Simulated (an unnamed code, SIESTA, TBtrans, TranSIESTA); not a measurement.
# Ir(111) with the stacking steps - -: electron transport, part 3 of 4

Which level of theory is enough for the transmission of Ir(111) with the stacking steps - -? The current runs along the third cell vector; the first and last atoms are layers of the leads.

SIESTA 5.4.2, TranSIESTA 5.4.2, TBtrans 5.4.2 and the unnamed code; PBE, numerical atomic orbitals (DZP), PseudoDojo norm-conserving files converted to PSML; other levels are named step by step (the session's first sound run).

So far, transmission at the Fermi level: step 4 (T(E) at 0 V, case PBE, DZP) 1.41; step 5 (unnamed code, PBE, case plane waves) 1.36. Also open channels of the lead: step 4 1.69.

### 6. Self-consistent junction, 0 V, case basis DZ

This step: PBE, numerical atomic orbitals (DZ), PseudoDojo norm-conserving files converted to PSML; open system by non-equilibrium Green functions (TranSIESTA 5.4.2).

Changed here: basis DZ. A smaller basis is cheaper as a rule and a larger one more complete; the conductance shows what that is worth. The electrode was run again at this level first.

DEV.fdf

```
SystemLabel DEV
NumberOfAtoms 16
NumberOfSpecies 1
%block ChemicalSpeciesLabel
  1 77 Ir
%endblock ChemicalSpeciesLabel
LatticeConstant 1.0 Ang
%block LatticeVectors
  2.736503 0.000000 0.000000
  1.368252 2.369881 0.000000
  0.000000 0.000000 35.749529
%endblock LatticeVectors
AtomicCoordinatesFormat Ang
%block AtomicCoordinatesAndAtomicSpecies
  0.000000 0.000000 1.117173 1
  1.368252 0.789960 3.351518 1
  2.736503 1.579921 5.585864 1
  0.000000 0.000000 7.820209 1
  1.368252 0.789960 10.054555 1
  2.736503 1.579921 12.288900 1
  1.368252 0.789960 14.523246 1
  0.000000 0.000000 16.757592 1
  1.368252 0.789960 18.991937 1
  2.736503 1.579921 21.226283 1
  0.000000 0.000000 23.460628 1
  1.368252 0.789960 25.694974 1
  2.736503 1.579921 27.929319 1
  0.000000 0.000000 30.163665 1
  1.368252 0.789960 32.398010 1
  2.736503 1.579921 34.632356 1
%endblock AtomicCoordinatesAndAtomicSpecies
XC.Functional GGA
XC.Authors PBE
PAO.BasisSize DZ
PAO.EnergyShift 0.01 Ry
PAO.SplitNorm 0.15
Mesh.Cutoff 300 Ry
ElectronicTemperature 300 K
Spin non-polarized
MaxSCFIterations 200
SCF.MustConverge true
SCF.DM.Tolerance 0.002
SCF.H.Tolerance 0.03 eV
TS.SCF.DM.Tolerance 0.0001
TS.SCF.H.Tolerance 2.205e-04 Ry
SCF.Mixer.Method Pulay
SCF.Mixer.Weight 0.05
SCF.Mixer.History 10
WriteMullikenPop 1
%block kgrid.MonkhorstPack
  10 0 0 0.0
  0 10 0 0.0
  0 0 2 0.0
%endblock kgrid.MonkhorstPack
%block TS.Elecs
  Left
  Right
%endblock TS.Elecs
%block TS.Elec.Left
  HS ELEC.TSHS
  DM-init bulk
  chemical-potential Left
  semi-inf-direction -A3
  electrode-position 1
  bulk true
  Eta 0.0001 eV
  Out-of-core true
  tbt.Out-of-core false
%endblock TS.Elec.Left
%block TS.Elec.Right
  HS ELEC.TSHS
  DM-init bulk
  chemical-potential Right
  semi-inf-direction +A3
  electrode-position end -1
  bulk true
  Eta 0.0001 eV
  Out-of-core true
  tbt.Out-of-core false
%endblock TS.Elec.Right
%block TS.ChemPots
  Left
  Right
%endblock TS.ChemPots
%block TS.ChemPot.Left
  mu V/2
  contour.eq
    begin
      C-Left
      T-Left
    end
%endblock TS.ChemPot.Left
%block TS.Contour.C-Left
  part circle
  from -120.0 eV + V/2 to -10 kT + V/2
  points 40
  method g-legendre
%endblock TS.Contour.C-Left
%block TS.Contour.T-Left
  part tail
  from prev to inf
  points 10
  method g-fermi
%endblock TS.Contour.T-Left
%block TS.ChemPot.Right
  mu -V/2
  contour.eq
    begin
      C-Right
      T-Right
    end
%endblock TS.ChemPot.Right
%block TS.Contour.C-Right
  part circle
  from -120.0 eV - V/2 to -10 kT - V/2
  points 40
  method g-legendre
%endblock TS.Contour.C-Right
%block TS.Contour.T-Right
  part tail
  from prev to inf
  points 10
  method g-fermi
%endblock TS.Contour.T-Right
TS.Elecs.Neglect.Principal true
TS.Contours.Eq.Pole 2.5 eV
%block TS.Contours.nEq
  neq
%endblock TS.Contours.nEq
%block TS.Contour.nEq.neq
  part line
  from -|V|/2 - 5 kT to |V|/2 + 5 kT
  delta 0.02 eV
  method mid-rule
%endblock TS.Contour.nEq.neq
Diag.ParallelOverK true
SaveElectrostaticPotential true
DM.UseSaveDM true
SolutionMethod transiesta
TS.Voltage 0 eV
TS.SCF.dQ.Converge false
TS.Contours.nEq.Eta 0.005 eV
```

Run with:

```
$ OMP_NUM_THREADS=1 mpirun -n 4 siesta DEV.fdf > dz.scf0.out
```

The log of the run:

```text
[...]
initatomlists: Number of atoms, orbitals, and projectors:     16   256   512
siesta: k-grid: Number of k-points = 116
ts: Voltage                                         =    0.0000 Volts
Attempting to read DM, EDM from TSDE file... Failed...
Attempting to read DM from file... Failed...
InitMesh: MESH = 30 x 30 x 384 = 345600
[...]
iscf     Eharris(eV)        E_KS(eV)     FreeEng(eV)     dDmax    Ef(eV) dHmax(eV)
[...]
ts-scf:   12   -56343.144748   -56343.145823   -56343.145823  0.000120 -1.926928  0.003048
[...]
ts-scf:   14   -56343.146255   -56343.146080   -56343.146080  0.000102 -1.926928  0.000907
ts-q:   170.064    51.064    -0.065    51.064    -0.063  0.309E-03
ts-scf:   15   -56343.146517   -56343.146294   -56343.146294  0.000017 -1.926928  0.000670
[...]
SCF Convergence by DM+H criterion
max |DM_out - DM_in|         :     0.0000172870
max |H_out - H_in|      (eV) :     0.0006697955
     Q(TS) - Q(dev)          :     0.0003092761
SCF cycle converged after 15 iterations
Total charge                  [Q]  :    272.00031
Excess charge                [dQ]  :  3.09276E-04
siesta:         Total =  -50099.469131
siesta:         Fermi =      -1.926928
Job completed
```

The open region is not held to a fixed charge; it ends 3.1e-4 electron over neutrality, which is small.

### 7. Transmission at zero bias, case basis DZ

This step: PBE, numerical atomic orbitals (DZ), PseudoDojo norm-conserving files converted to PSML; open system by non-equilibrium Green functions (TBtrans 5.4.2).

TBT.fdf

```
TS.Voltage 0 eV
%block TBT.k
  18 0 0 0.0
  0 18 0 0.0
  0 0 1 0.0
%endblock TBT.k
%block TBT.Contour.line
  from -1.02 eV to 1.02 eV
  delta 0.04 eV
  method mid-rule
%endblock TBT.Contour.line
TBT.T.Bulk true
TBT.DOS.Gf true
TBT.T.Eig 0
TBT.Elecs.Eta 0.0001 eV
%include DEV.fdf
```

Run with:

```
$ OMP_NUM_THREADS=1 mpirun -n 4 tbtrans TBT.fdf > dz.tbt0.out
```

The log of the run:

```text
[set-up: chosen lines alone; mixer, timer, moment and ruler lines and repeats of a warning are left out throughout]
                           *  WELCOME TO TBtrans  *
reinit: Reading from file TBT.fdf
reinit: System Label: DEV
tbt: Number of transport k-points = 164
tbt: Electronic temperature (reference)             =  300.0000 K
tbt: No applied bias
tbt:           >> Electrodes <<
tbt: >> Left
tbt:   Chemical shift                               =    0.000000 eV
tbt:   Electronic temperature                       =  300.000000 K
[...]
tbt:   Electronic temperature                       =  300.000000 K
tbt:   Electrode self-energy imaginary Eta          =  0.1000E-03 eV
ts:              >> TBtrans contour <<
 Left principal cell is perfect!
 Right principal cell is perfect!
Region (10): [A]-device
  [ 4 -- 13 ]
  [ 1 -- 3 ]
  [ 4 -- 5 ]
  [ 14 -- 16 ]
  [ 12 -- 13 ]
Region (6): [TRI] device region
tbt: Estimated file size of DEV.TBT.nc: 8.273 MB
[...]
Currents (ensure entire Fermi function window):
Left -> Right, V [V] / I [A]:  0.00000     V /  0.00000     A
Left -> Right, V [V] / P [W]:  0.00000     V /  0.00000     W
```

One spin. Transmission against energy, zero at the Fermi level:

```csv
energy (eV),transmission
-1.000,1.39
-0.920,1.40
-0.880,1.40
-0.800,1.42
-0.720,1.46
-0.640,1.42
-0.600,1.40
-0.520,1.38
-0.440,1.42
-0.360,1.42
-0.320,1.45
-0.240,1.45
-0.160,1.43
-0.120,1.46
-0.040,1.53
0.000,1.56
0.040,1.62
0.120,1.68
0.160,1.71
0.240,1.66
0.320,1.71
0.360,1.72
0.440,1.75
0.520,1.58
0.600,1.58
0.640,1.46
0.720,1.26
0.800,1.12
0.880,0.922
0.920,0.842
1.000,0.771
```

The conductance is 1.57 G0, 12 % over that of the case PBE, DZP. By hand: Mott's formula S = −(π²k²T/3e) d ln T/dE has the factor 7.33 µV/K × eV at 300 K; T(−0.05 eV) = 1.524 and T(+0.05 eV) = 1.631 give a slope of 0.683 per eV and S ≈ -5.00 µV/K, against -4.60 from the full integral. Per area that is a resistance of 5.3e-4 Ω µm², or 0.0704 fΩ m² once the contact resistance of the lead's 1.812 channels (thermal mean) is taken off.

### 8. The junction at zero bias, case two zetas on s and p semicore shells

This step: PBE, numerical atomic orbitals (DZP), PseudoDojo norm-conserving files converted to PSML; open system by non-equilibrium Green functions (TranSIESTA 5.4.2).

Changed here: two zetas on s and p semicore shells. A second zeta on the semicore shells lowers the energy and can shift d bands. The electrode was run again at this level first.

DEV.fdf: that of step 6 with these lines changed.

```diff
@@ -33,3 +33,3 @@
 XC.Authors PBE
-PAO.BasisSize DZ
+PAO.BasisSize DZP
 PAO.EnergyShift 0.01 Ry
@@ -49,2 +49,13 @@
 WriteMullikenPop 1
+%block PAO.Basis
+Ir 4
+  n=5 0 2
+    0.0 0.0
+  n=6 0 2 P 1
+    0.0 0.0
+  n=5 1 2
+    0.0 0.0
+  n=5 2 2
+    0.0 0.0
+%endblock PAO.Basis
 %block kgrid.MonkhorstPack
```

Run with:

```
$ OMP_NUM_THREADS=1 mpirun -n 4 siesta DEV.fdf > semicore.scf0.out
```

The log of the run:

```text
[...]
initatomlists: Number of atoms, orbitals, and projectors:     16   368   512
siesta: k-grid: Number of k-points = 116
ts: Voltage                                         =    0.0000 Volts
Attempting to read DM, EDM from TSDE file... Failed...
Attempting to read DM from file... Failed...
InitMesh: MESH = 30 x 30 x 384 = 345600
[...]
iscf     Eharris(eV)        E_KS(eV)     FreeEng(eV)     dDmax    Ef(eV) dHmax(eV)
[...]
ts-scf:   13   -56329.656355   -56329.618781   -56329.618781  0.000249 -2.483418  0.013515
[...]
ts-scf:   15   -56329.637499   -56329.625563   -56329.625563  0.000070 -2.483418  0.005206
ts-q:   169.565    50.565     0.436    50.565     0.436  0.114E-02
ts-scf:   16   -56329.604585   -56329.615178   -56329.615178  0.000071 -2.483418  0.002853
[...]
SCF Convergence by DM+H criterion
max |DM_out - DM_in|         :     0.0000706681
max |H_out - H_in|      (eV) :     0.0028530674
     Q(TS) - Q(dev)          :     0.0011387912
SCF cycle converged after 16 iterations
Total charge                  [Q]  :    272.00114
Excess charge                [dQ]  :  1.13879E-03
siesta:         Total =  -50121.726524
siesta:         Fermi =      -2.483418
Job completed
```

The open region is not held to a fixed charge; it ends 0.0011 electron over neutrality, which is small.

### 9. Transmission at zero bias, case two zetas on s and p semicore shells

This step: PBE, numerical atomic orbitals (DZP), PseudoDojo norm-conserving files converted to PSML; open system by non-equilibrium Green functions (TBtrans 5.4.2).

TBT.fdf is that of step 7.

Run with:

```
$ OMP_NUM_THREADS=1 mpirun -n 4 tbtrans TBT.fdf > semicore.tbt0.out
```

The log of the run:

```text
[set-up: chosen lines alone; mixer, timer, moment and ruler lines and repeats of a warning are left out throughout]
                           *  WELCOME TO TBtrans  *
reinit: Reading from file TBT.fdf
reinit: System Label: DEV
tbt: Number of transport k-points = 164
tbt: Electronic temperature (reference)             =  300.0000 K
tbt: No applied bias
tbt:           >> Electrodes <<
tbt: >> Left
tbt:   Chemical shift                               =    0.000000 eV
tbt:   Electronic temperature                       =  300.000000 K
[...]
tbt:   Electronic temperature                       =  300.000000 K
tbt:   Electrode self-energy imaginary Eta          =  0.1000E-03 eV
ts:              >> TBtrans contour <<
 Left principal cell is perfect!
 Right principal cell is perfect!
Region (10): [A]-device
  [ 4 -- 13 ]
  [ 1 -- 3 ]
  [ 4 -- 5 ]
  [ 14 -- 16 ]
  [ 12 -- 13 ]
Region (6): [TRI] device region
tbt: Estimated file size of DEV.TBT.nc: 11.847 MB
[...]
Currents (ensure entire Fermi function window):
Left -> Right, V [V] / I [A]:  0.00000     V /  0.00000     A
Left -> Right, V [V] / P [W]:  0.00000     V /  0.00000     W
```

One spin. The transmission by energy, zero at the Fermi level:

energy (eV), transmission and a bar from the least value:
```
   -1.000       1.06 #########
   -0.920       1.07 #########
   -0.880       1.09 ##########
   -0.800       1.11 ###########
   -0.720       1.15 ############
   -0.640       1.20 ##############
   -0.600       1.18 #############
   -0.520       1.15 ############
   -0.440       1.14 ############
   -0.360       1.19 ##############
   -0.320       1.19 ##############
   -0.240       1.25 ################
   -0.160       1.24 ################
   -0.120       1.25 ################
   -0.040       1.35 ####################
    0.000       1.40 ######################
    0.040       1.43 #######################
    0.120       1.46 ########################
    0.160       1.52 ##########################
    0.240       1.52 ##########################
    0.320       1.51 ##########################
    0.360       1.58 #############################
    0.440       1.62 ##############################
    0.520       1.51 ##########################
    0.600       1.46 ########################
    0.640       1.57 ############################
    0.720       1.41 ######################
    0.800       1.21 ###############
    0.880       1.11 ###########
    0.920       0.97 #####
    1.000       0.83
```

The conductance is 1.39 G0, within 0.5 % of that of the case PBE, DZP. Per area that is a resistance of 6.0e-4 Ω µm², or 0.0936 fΩ m² once the contact resistance of the lead's 1.649 channels (thermal mean) is taken off.

### 10. The junction at zero bias, case periodic cell

This step: PBE, numerical atomic orbitals (DZP), PseudoDojo norm-conserving files converted to PSML; periodic run of the junction (SIESTA 5.4.2).

Changed here: periodic cell. A periodic run needs no contour and no self-energies in its cycle; at zero bias it agrees with the open one where the leads screen well.

DEV.fdf: that of step 8 with these lines changed.

```diff
@@ -41,6 +41,4 @@
 SCF.MustConverge true
-SCF.DM.Tolerance 0.002
-SCF.H.Tolerance 0.03 eV
-TS.SCF.DM.Tolerance 0.0001
-TS.SCF.H.Tolerance 2.205e-04 Ry
+SCF.DM.Tolerance 0.0001
+SCF.H.Tolerance 0.001 eV
 SCF.Mixer.Method Pulay
@@ -49,13 +47,2 @@
 WriteMullikenPop 1
-%block PAO.Basis
-Ir 4
-  n=5 0 2
-    0.0 0.0
-  n=6 0 2 P 1
-    0.0 0.0
-  n=5 1 2
-    0.0 0.0
-  n=5 2 2
-    0.0 0.0
-%endblock PAO.Basis
 %block kgrid.MonkhorstPack
@@ -149,5 +136,3 @@
 DM.UseSaveDM true
-SolutionMethod transiesta
-TS.Voltage 0 eV
-TS.SCF.dQ.Converge false
-TS.Contours.nEq.Eta 0.005 eV
+SolutionMethod diagon
+TS.HS.Save true
```

Run with:

```
$ OMP_NUM_THREADS=1 mpirun -n 4 siesta DEV.fdf > periodic.scf0.out
```

The log of the run:

```text
[...]
initatomlists: Number of atoms, orbitals, and projectors:     16   304   512
siesta: k-grid: Number of k-points = 116
Attempting to read DM from file... Failed...
InitMesh: MESH = 30 x 30 x 384 = 345600
[...]
iscf     Eharris(eV)        E_KS(eV)     FreeEng(eV)     dDmax    Ef(eV) dHmax(eV)
[...]
scf:   25   -50119.042465   -50119.042464   -50119.077040  0.000063 -1.305362  0.001804
   scf:   26   -50119.042464   -50119.042464   -50119.077040  0.000125 -1.305699  0.001047
   scf:   27   -50119.042465   -50119.042465   -50119.077040  0.000025 -1.305760  0.001120
   scf:   28   -50119.042464   -50119.042464   -50119.077040  0.000014 -1.305792  0.000654
[...]
SCF Convergence by DM+H criterion
max |DM_out - DM_in|         :     0.0000138738
max |H_out - H_in|      (eV) :     0.0006543538
SCF cycle converged after 28 iterations
siesta:         Total =  -50119.042464
siesta:         Fermi =      -1.305792
Job completed
```

Counted from each run's Fermi level, the end layer's on-site energies lie 0.0042 eV from those of the bulk electrode, a small step on average.

### 11. T(E) at 0 V, case periodic cell

This step: PBE, numerical atomic orbitals (DZP), PseudoDojo norm-conserving files converted to PSML; Hamiltonian of the periodic cell between leads' self-energies (TBtrans 5.4.2).

TBT.fdf: that of step 9 with these lines changed.

```diff
@@ -1,2 +1,3 @@
 TS.Voltage 0 eV
+TBT.HS DEV.TSHS
 %block TBT.k
```

Run with:

```
$ OMP_NUM_THREADS=1 mpirun -n 4 tbtrans TBT.fdf > periodic.tbt0.out
```

The log of the run:

```text
[set-up: chosen lines alone; mixer, timer, moment and ruler lines and repeats of a warning are left out throughout]
                           *  WELCOME TO TBtrans  *
reinit: Reading from file TBT.fdf
reinit: System Label: DEV
tbt: Number of transport k-points = 164
tbt: Electronic temperature (reference)             =  300.0000 K
tbt: No applied bias
tbt:           >> Electrodes <<
tbt: >> Left
tbt:   Chemical shift                               =    0.000000 eV
tbt:   Electronic temperature                       =  300.000000 K
[...]
tbt:   Electronic temperature                       =  300.000000 K
tbt:   Electrode self-energy imaginary Eta          =  0.1000E-03 eV
ts:              >> TBtrans contour <<
 Left principal cell is perfect!
 Right principal cell is perfect!
Region (10): [A]-device
  [ 4 -- 13 ]
  [ 1 -- 3 ]
  [ 4 -- 5 ]
  [ 14 -- 16 ]
  [ 12 -- 13 ]
Region (6): [TRI] device region
tbt: Estimated file size of DEV.TBT.nc: 9.805 MB
[...]
Currents (ensure entire Fermi function window):
Left -> Right, V [V] / I [A]:  0.00000     V /  0.00000     A
Left -> Right, V [V] / P [W]:  0.00000     V /  0.00000     W
```

One spin. Transmission against energy, zero at the Fermi level:

```csv
energy (eV),transmission
-1.000,1.06
-0.920,1.07
-0.800,1.11
-0.720,1.17
-0.640,1.21
-0.600,1.20
-0.520,1.17
-0.440,1.13
-0.320,1.19
-0.240,1.25
-0.160,1.25
-0.040,1.35
0.000,1.41
0.040,1.43
0.160,1.53
0.240,1.53
0.320,1.51
0.440,1.63
0.520,1.52
0.600,1.49
0.640,1.57
0.720,1.37
0.800,1.22
0.920,0.960
1.000,0.848
```

The conductance is 1.40 G0, within 0.5 % of that of the case PBE, DZP. Per area that is a resistance of 6.0e-4 Ω µm², or 0.0925 fΩ m² once the contact resistance of the lead's 1.650 channels (thermal mean) is taken off.

### 12. The junction at zero bias, case functional LDA

This step: LDA, numerical atomic orbitals (DZP), PseudoDojo norm-conserving files converted to PSML; open system by non-equilibrium Green functions (TranSIESTA 5.4.2).

Changed here: functional LDA. The functional moves the levels of the channel against the Fermi level. The electrode was run again at this level first.

DEV.fdf: that of step 10 with these lines changed.

```diff
@@ -31,4 +31,4 @@
 %endblock AtomicCoordinatesAndAtomicSpecies
-XC.Functional GGA
-XC.Authors PBE
+XC.Functional LDA
+XC.Authors PW92
 PAO.BasisSize DZP
@@ -41,4 +41,6 @@
 SCF.MustConverge true
-SCF.DM.Tolerance 0.0001
-SCF.H.Tolerance 0.001 eV
+SCF.DM.Tolerance 0.002
+SCF.H.Tolerance 0.03 eV
+TS.SCF.DM.Tolerance 0.0001
+TS.SCF.H.Tolerance 2.205e-04 Ry
 SCF.Mixer.Method Pulay
@@ -136,3 +138,5 @@
 DM.UseSaveDM true
-SolutionMethod diagon
-TS.HS.Save true
+SolutionMethod transiesta
+TS.Voltage 0 eV
+TS.SCF.dQ.Converge false
+TS.Contours.nEq.Eta 0.005 eV
```

Run with:

```
$ OMP_NUM_THREADS=1 mpirun -n 4 siesta DEV.fdf > lda.scf0.out
```

The log of the run:

```text
[...]
initatomlists: Number of atoms, orbitals, and projectors:     16   304   512
siesta: k-grid: Number of k-points = 116
ts: Voltage                                         =    0.0000 Volts
Attempting to read DM, EDM from TSDE file... Failed...
Attempting to read DM from file... Failed...
InitMesh: MESH = 30 x 30 x 384 = 345600
[...]
iscf     Eharris(eV)        E_KS(eV)     FreeEng(eV)     dDmax    Ef(eV) dHmax(eV)
[...]
ts-scf:   11   -56217.210119   -56217.204181   -56217.204181  0.000124 -2.566733  0.112097
[...]
ts-scf:   13   -56217.234284   -56217.220376   -56217.220376  0.000343 -2.566733  0.002569
ts-q:   169.424    50.425     0.576    50.425     0.575  0.965E-03
ts-scf:   14   -56217.221903   -56217.221125   -56217.221125  0.000015 -2.566733  0.002280
[...]
SCF Convergence by DM+H criterion
max |DM_out - DM_in|         :     0.0000152495
max |H_out - H_in|      (eV) :     0.0022796295
     Q(TS) - Q(dev)          :     0.0009652226
SCF cycle converged after 14 iterations
Total charge                  [Q]  :    272.00097
Excess charge                [dQ]  :  9.65223E-04
siesta:         Total =  -50032.612773
siesta:         Fermi =      -2.566733
Job completed
```

The open region is not held to a fixed charge; it ends 9.7e-4 electron over neutrality, which is small.

(Part 3 of 4 ends here.)

[Logs are printed without paths, hosts, clocks, repeated set-up lines and the standing remarks that a program may print on its own settings, such as how far it seeks lower states.]

[Hosts, paths, dates, database ids (printed as entryN), source tags and the programs' standing remarks are cut or masked in the printed files.]

[The hand estimate by Mott's formula is printed only where it lies within 25 % of the full integral.]
